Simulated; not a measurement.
# CF/CF (chair multilayer): band gap by G0W0 on PBEsol

Wanted: the gap of CF/CF (chair multilayer) with a many-body correction, and the time that it takes.

Program: an electronic-structure code. Level of theory: PBEsol, then G0W0 on it, plane waves, PAW. Results are calculated unless marked as measured.

This is a report of a sequence of runs, with most program output left out.

### 1. The starting structure

The cell holds 8 atoms: 4 C and 4 F. Cell: a = 2.610 Å, b = 2.610 Å, c = 45.600 Å, α = 90.0°, β = 90.0°, γ = 120.0°. Regions: layer 1 (CF), 4 atoms (2 C and 2 F); layer 2 (CF), 4 atoms (2 C and 2 F). Vacuum lies along c.

The start is a generated structure, not a measured one. The Coulomb interaction is cut off across the vacuum.

The logs state that the PAW files were generated under PBE.

### 2. Relaxation

The structure is relaxed first.

This step: DFT, PBEsol-D3(BJ), plane waves, PAW; PAW set soft_1.

File input.yaml:

```yaml
crystal:
  lattice:
    - [2.61, 0.0, 0.0]
    - [-1.305, 2.2603263039, 0.0]
    - [0.0, 0.0, 45.6]
  atoms:
    - { symbol: C, position: [0.3333333333, 0.6666666667, 0.4401315789] }
    - { symbol: C, position: [0.6666666667, 0.3333333333, 0.4291666667] }
    - { symbol: F, position: [0.3333333333, 0.6666666667, 0.4703947368] }
    - { symbol: F, position: [0.6666666667, 0.3333333333, 0.3989035087] }
    - { symbol: C, position: [0.3333333333, 0.6666666667, 0.5708333333] }
    - { symbol: C, position: [0.6666666667, 0.3333333333, 0.5598684211] }
    - { symbol: F, position: [0.3333333333, 0.6666666667, 0.6010964913] }
    - { symbol: F, position: [0.6666666667, 0.3333333333, 0.5296052632] }
  periodic: [true, true, false]
kpoints:
  mp_grid: { grid: [9, 9, 1] }
hamiltonian:
  xc: pbesol
  dispersion: d3bj
  pseudopotentials: { kind: paw, paw: { folder: soft_1 }, xc_functional: pbe }
scf:
  occupations: { method: fermi_dirac, width: 0.02 }
relax:
  f_tol: 0.01
  max_steps: 100
  cell: {}
output:
  write_density: true
  write_potential: true
  elf: true
  volumetric_format: npy
```

Started as:

```console
dft run input.yaml --threads 8 --pin off --max-ram 17510MiB --backend cpu --events-out ev --progress --plain --runs-dir out
```

Run time: 9.7 s. Hardware: 8 threads of Arm Neoverse V1, shared host; peak memory 0.78 GiB; 66 s of CPU time.

Relaxation path:

```
step  energy less that of the first step (eV)  largest force component (eV/Å)  volume (Å³)
   1                                   0.0000                          0.7384       269.01
   2                                  -0.0551                          0.2570       265.44
   3                                  -0.0683                          0.0181       262.10
   4                                  -0.0679                          0.0132       262.66
   5                                  -0.0679                          0.0036       262.64
  6*                                  -0.0612                          0.0033       262.64
   7                                  -0.0617                          0.0117       262.35
   8                                  -0.0617                          0.0001       262.36
  9*                                  -0.0614                          0.0001       262.36
```

Relaxation steps marked * repeat the geometry before them on a plane-wave basis chosen anew for their cell, so energy and pressure can jump there.

Forces are held to the 12 operations that the run works with; a distortion that breaks them can't arise in this run.

```
cell as run  before  after  change
      a (Å)   2.610  2.578  -1.2 %
      b (Å)   2.610  2.578  -1.2 %
```

The atoms that moved most (Å, along periodic axes as changes of fractional coordinates times the final cell, across vacuum about the mean position):

```
atom     dx     dy      dz  length
  F7  0.000  0.000  -0.067   0.067
  F4  0.000  0.000   0.067   0.067
  C2  0.000  0.000   0.051   0.051
  C5  0.000  0.000  -0.051   0.051
  C6  0.000  0.000  -0.044   0.044
  C1  0.000  0.000   0.044   0.044
  F3  0.000  0.000   0.027   0.027
  F8  0.000  0.000  -0.027   0.027
```

The program's warnings for this run: xc potential rough in thin density.

### 3. The PBEsol band structure

Levels along a band path and on the mesh show where this functional puts the band edges.

This step: DFT, PBEsol, plane waves, PAW; PAW set soft_1.

The cell differs from the one that the last finished run ended in (c 45.600 → 41.400 Å).

File input.yaml:

```yaml
crystal:
  lattice:
    - [2.5775015896, 0.0, 0.0]
    - [-1.2887507948, 2.2321818549, 0.0]
    - [0.0, 0.0, 41.4]
  atoms:
    - { symbol: C, position: [0.3333333333, 0.6666666667, 0.4351257723] }
    - { symbol: C, position: [0.6666666667, 0.3333333333, 0.4232115831] }
    - { symbol: F, position: [0.3333333333, 0.6666666667, 0.4680534091] }
    - { symbol: F, position: [0.6666666667, 0.3333333333, 0.3902764322] }
    - { symbol: C, position: [0.3333333333, 0.6666666667, 0.5767884169] }
    - { symbol: C, position: [0.6666666667, 0.3333333333, 0.5648742277] }
    - { symbol: F, position: [0.3333333333, 0.6666666667, 0.6097235678] }
    - { symbol: F, position: [0.6666666667, 0.3333333333, 0.5319465909] }
  periodic: [true, true, false]
kpoints:
  mp_grid: { grid: [9, 9, 1] }
  band_path:
    path:
      - [0, 0, 0]
      - [0.5, 0, 0]
      - [0.3333333333333, 0.3333333333333, 0]
      - [0, 0, 0]
    npoints: 10
hamiltonian:
  xc: pbesol
  pseudopotentials: { kind: paw, paw: { folder: soft_1 }, xc_functional: pbe }
scf:
  occupations: { method: fermi_dirac, width: 0.02 }
  n_extra_bands: 6
output:
  eigenvalues: true
  forces: true
  stress: true
  write_density: true
  write_potential: true
  elf: true
  volumetric_format: npy
```

Elapsed: 2.1 s, on 8 threads; peak memory 0.71 GiB; 15 s of CPU time.

Numbers from this step:

| Quantity | Value |
| --- | --- |
| filled bands | 22 |
| gap | 2.954 eV |
| valence top at | Γ |
| conduction bottom at | Γ |
| least direct gap | 2.954 eV |
| cell height | 41.40 Å |
| thickness between outer atoms | 9.085 Å |
| ionisation potential (top face) | 7.569 eV |
| electron affinity (top face) | 4.616 eV |

Over mesh and path the gap is 2.954 eV, direct, at k = Γ. The program's warnings for this run: xc potential rough in thin density.

Electronic bands along the path, in eV, zero at the top of the highest nominally filled band:

```
  point  band 19  band 20  band 21  band 22  band 23  band 24  band 25  band 26
      Γ    -0.01    -0.01     0.00     0.00     2.95     3.24     7.41     7.42
halfway    -2.58    -2.54    -0.95    -0.94     4.67     4.82     7.82     7.99
      M    -3.73    -3.70    -1.51    -1.48     5.33     5.36     8.80     8.88
halfway    -3.89    -3.82    -2.31    -2.27     7.31     7.35     9.05     9.23
      K    -3.77    -3.77    -3.20    -3.12     8.95     8.95     9.01     9.01
halfway    -2.60    -2.57    -1.61    -1.58     5.52     5.69     8.84     8.90
      Γ    -0.01    -0.01     0.00     0.00     2.95     3.24     7.42     7.42
```

Valence density in the ca plane at fractional y = 0.333, with atoms of C and F within 0.2 Å of it. It is the smooth field of the valence electrons, not physical close to the nuclei.

Values in units of 1e0 e/Å³, 5 rows by 16 columns, each cell a mean:
```
0.0 0.0 0.0 0.0 0.0 0.0 0.3 3.1 1.1 0.7 0.2 0.0 0.5 3.0 1.2 0.5
0.0 0.0 0.0 0.0 0.0 0.0 0.6 8.1 1.7 0.8 0.1 0.0 1.2 7.7 1.6 0.6
0.0 0.0 0.0 0.0 0.0 0.0 0.2 2.7 1.1 0.7 0.2 0.1 0.5 2.6 1.1 0.6
0.0 0.0 0.0 0.0 0.0 0.0 0.0 0.2 0.4 0.6 0.6 0.1 0.1 0.2 0.5 0.5
0.0 0.0 0.0 0.0 0.0 0.0 0.0 0.2 0.4 0.6 0.5 0.1 0.1 0.2 0.5 0.5
```
Columns run along c (16.0 Å, from fractional 0.21 to 0.60 of the cell), rows up along a (2.6 Å). Atoms in or near the plane, at fractional coordinates: C at (0.42, 0.67), F at (0.39, 0.67), C at (0.56, 0.67), F at (0.53, 0.67).

ELF in the ca plane at fractional y = 0.333, with atoms of C and F within 0.2 Å of it. It is the smooth field of the valence electrons, not physical close to the nuclei.

Ten even steps from '0' (0.00) to '9' (0.82), each cell a mean:
```
00000000000000000279984699511320006998469961
00000000000000000389887446400000017988844651
00000000000000000389678214400000027977930441
00000000000000000379986568500110017998756751
00000000000000000269973699513441005897359961
00000000000000000013321488426873001332147852
00000000000000000000000367437984000000036742
00000000000000000024531588425873001453148852
```
Columns run along c (16.0 Å, from fractional 0.21 to 0.60 of the cell), rows up along a (2.6 Å). Atoms in or near the plane, at fractional coordinates: C at (0.42, 0.67), F at (0.39, 0.67), C at (0.56, 0.67), F at (0.53, 0.67).

### 4. G0W0 on the 6×6×1 mesh

G0W0 replaces the xc potential by a self-energy built once from the orbitals of the start. Levels are corrected in the window of bands that the input names, at points of the mesh.

This step: G0W0 on PBEsol, plane waves, PAW; PAW set soft_1.

input.yaml, the sections that differ from step 3:

```yaml
kpoints:
  mp_grid: { grid: [6, 6, 1] }
scf:
  occupations: { method: fixed }
  convergence: { dr2_threshold: 1.0e-10 }
gw:
  n_empty_bands: 191
  ecut_chi: 50.0
  qp_bands: [v2, c2]
  qp_kpoints: band_edges
  screening: { model: contour_deformation }
# crystal, hamiltonian: as in step 3
# output: removed
```

Run time: 16 s. Hardware: 8 threads; peak memory 1.4 GiB.

Numbers from this step:

```yaml
bands_summed: 213
plane_waves_in_the_screening_matrix: 233
q_points_in_the_mesh: 36
g0w0_gap_over_the_corrected_points: 6.301 eV
k_of_the_valence_top: 0, 0, 0
k_of_the_conduction_bottom: 0, 0, 0
starting_gap_on_the_mesh: 2.953 eV
z_at_the_valence_top: 0.8340
z_at_the_conduction_bottom: 0.8525
least_direct_g0w0_gap_over_the_corrected_points: 6.301 eV
```

Over 4 of 7 irreducible mesh points the G0W0 gap is 6.301 eV, direct, at k = Γ. The PBEsol gap of this run on the mesh is 2.953 eV. The two states that bound the G0W0 gap lie that far apart at the start, so the correction of the gap is 6.301 − 2.953 = +3.348 eV. The start of this run differs from the step before in mesh (9×9×1 and 6×6×1).

Labels follow the order of the start: v1 is the top filled band, c1 the lowest empty one; levels that stay degenerate share a row, the window can cut a multiplet, doubted levels are not marked in this list, bands outside the window were not corrected, and the list may be a part of the corrected levels. Levels before and after the correction, in eV, zero at the valence-band top of each column:

```
           conduction bottom  valence top
Kohn-Sham               2.95         0.00
     G0W0               6.30         0.00
```

```
             level  occupation  energy (eV)
Kohn-Sham  Γ v2-v1           2        0.000
Kohn-Sham     Γ c1           0        2.953
Kohn-Sham     Γ c2           0        3.239
     G0W0  Γ v2-v1           2        0.000
     G0W0     Γ c1           0        6.301
     G0W0     Γ c2           0        6.697
```

The parts of the quasiparticle energy for the two states that bound the G0W0 gap, in eV on the run's own scale (QP = start + Σx + Σc − Vxc, with Σc at the quasiparticle energy):

```
             edge  k  band   start       Σx      Σc      Vxc      Z      QP
      valence top  Γ    21  −7.569  −25.611   3.345  −21.044  0.834  −8.791
conduction bottom  Γ    23  −4.616  −11.078  −3.549  −16.752  0.853  −2.490
```

### 5. The runs together

Each gap is the least one over the points named; times are wall times on shared hosts, not benchmarks. A G0W0 time includes the run's own self-consistent start. Rows marked * are further runs, not shown as steps, whose inputs differ from the G0W0 step on the same start in the columns given; solver thresholds can differ too.

```
       level   mesh       files, cutoff  bands summed, screening                          points  gap (eV)  valence top  conduction bottom  least direct gap (eV)   time
      PBEsol  9×9×1  soft_1 PAW, 420 eV                        -                   mesh and path     2.954            Γ                  Γ                  2.954  2.1 s
G0W0@PBEsol*  6×6×1  soft_1 PAW, 420 eV               102, 28 eV  4 of 7 irreducible mesh points     6.683            Γ                  Γ                  6.683  7.3 s
 G0W0@PBEsol  6×6×1  soft_1 PAW, 420 eV               213, 50 eV  4 of 7 irreducible mesh points     6.301            Γ                  Γ                  6.301   16 s
```

### 6. Summary of results

| Property | Result |
| --- | --- |
| PBEsol gap over mesh and path | 2.954 eV, direct, at k = Γ |
| G0W0@PBEsol gap over 4 of 7 irreducible mesh points | 6.301 eV, direct, at k = Γ |
| GW settings | 6×6×1 mesh, 191 empty bands, screening to 50 eV, PAW set soft_1 files |
| known limits | finite bands, screening cutoff and k mesh; no spin-orbit coupling in G0W0; screening cutoff under 40 eV in some runs |

In words: Over 4 of 7 irreducible mesh points the G0W0 gap is 6.301 eV, direct, at k = Γ. The PBEsol gap of this run on the mesh is 2.953 eV. The two states that bound the G0W0 gap lie that far apart at the start, so the correction of the gap is 6.301 − 2.953 = +3.348 eV. The valence state moves by −8.791 − (−7.569) = −1.222 eV and the conduction state by −2.490 − (−4.616) = +2.126 eV, on the run's own scale; with 102 bands the edge states move by −1.372 and +2.359 eV, so the split between the edges depends on the bands and cutoff. Both edges that PBEsol shows over mesh and path lie at k points where levels were corrected. Levels at other points were not corrected, so a lower G0W0 gap elsewhere in the zone is not ruled out. From 102 bands and 28 eV to 213 bands and 50 eV the gap moves by 6.301 − 6.683 = −0.382 eV; bands and screening cutoff rise together, so their parts are not told apart. Two runs can't test a law of convergence, so the limit is not known. The G0W0 runs are scalar-relativistic. No pair of G0W0 runs that differ in the mesh alone is shown (6×6×1 is a supercell whose nearest images lie 15 Å apart), so the error from the mesh is not known here. G0W0 is shown with one set of atomic data (soft_1 PAW), so the error from the files is not known here. A screening cutoff under 40 eV is crude: G0W0@PBEsol with 102 bands at 28 eV.

[Paths, hosts, dates, memory and timing lines, banners, echoed tables and standing remarks are left out of the program output.]

[Logs are printed without paths, hosts, clocks, repeated set-up lines and the standing remarks that a program may print on its own settings, such as how far it seeks lower states.]

[Runs of the session that timed out or met a known fault of the program may be left out.]

[Cells called generated may have been cut or substituted from an entry of the Crystallography Open Database or the Materials Project.]

[Hosts, paths, dates, database ids (printed as entryN), source tags and the programs' standing remarks are cut or masked in the printed files.]
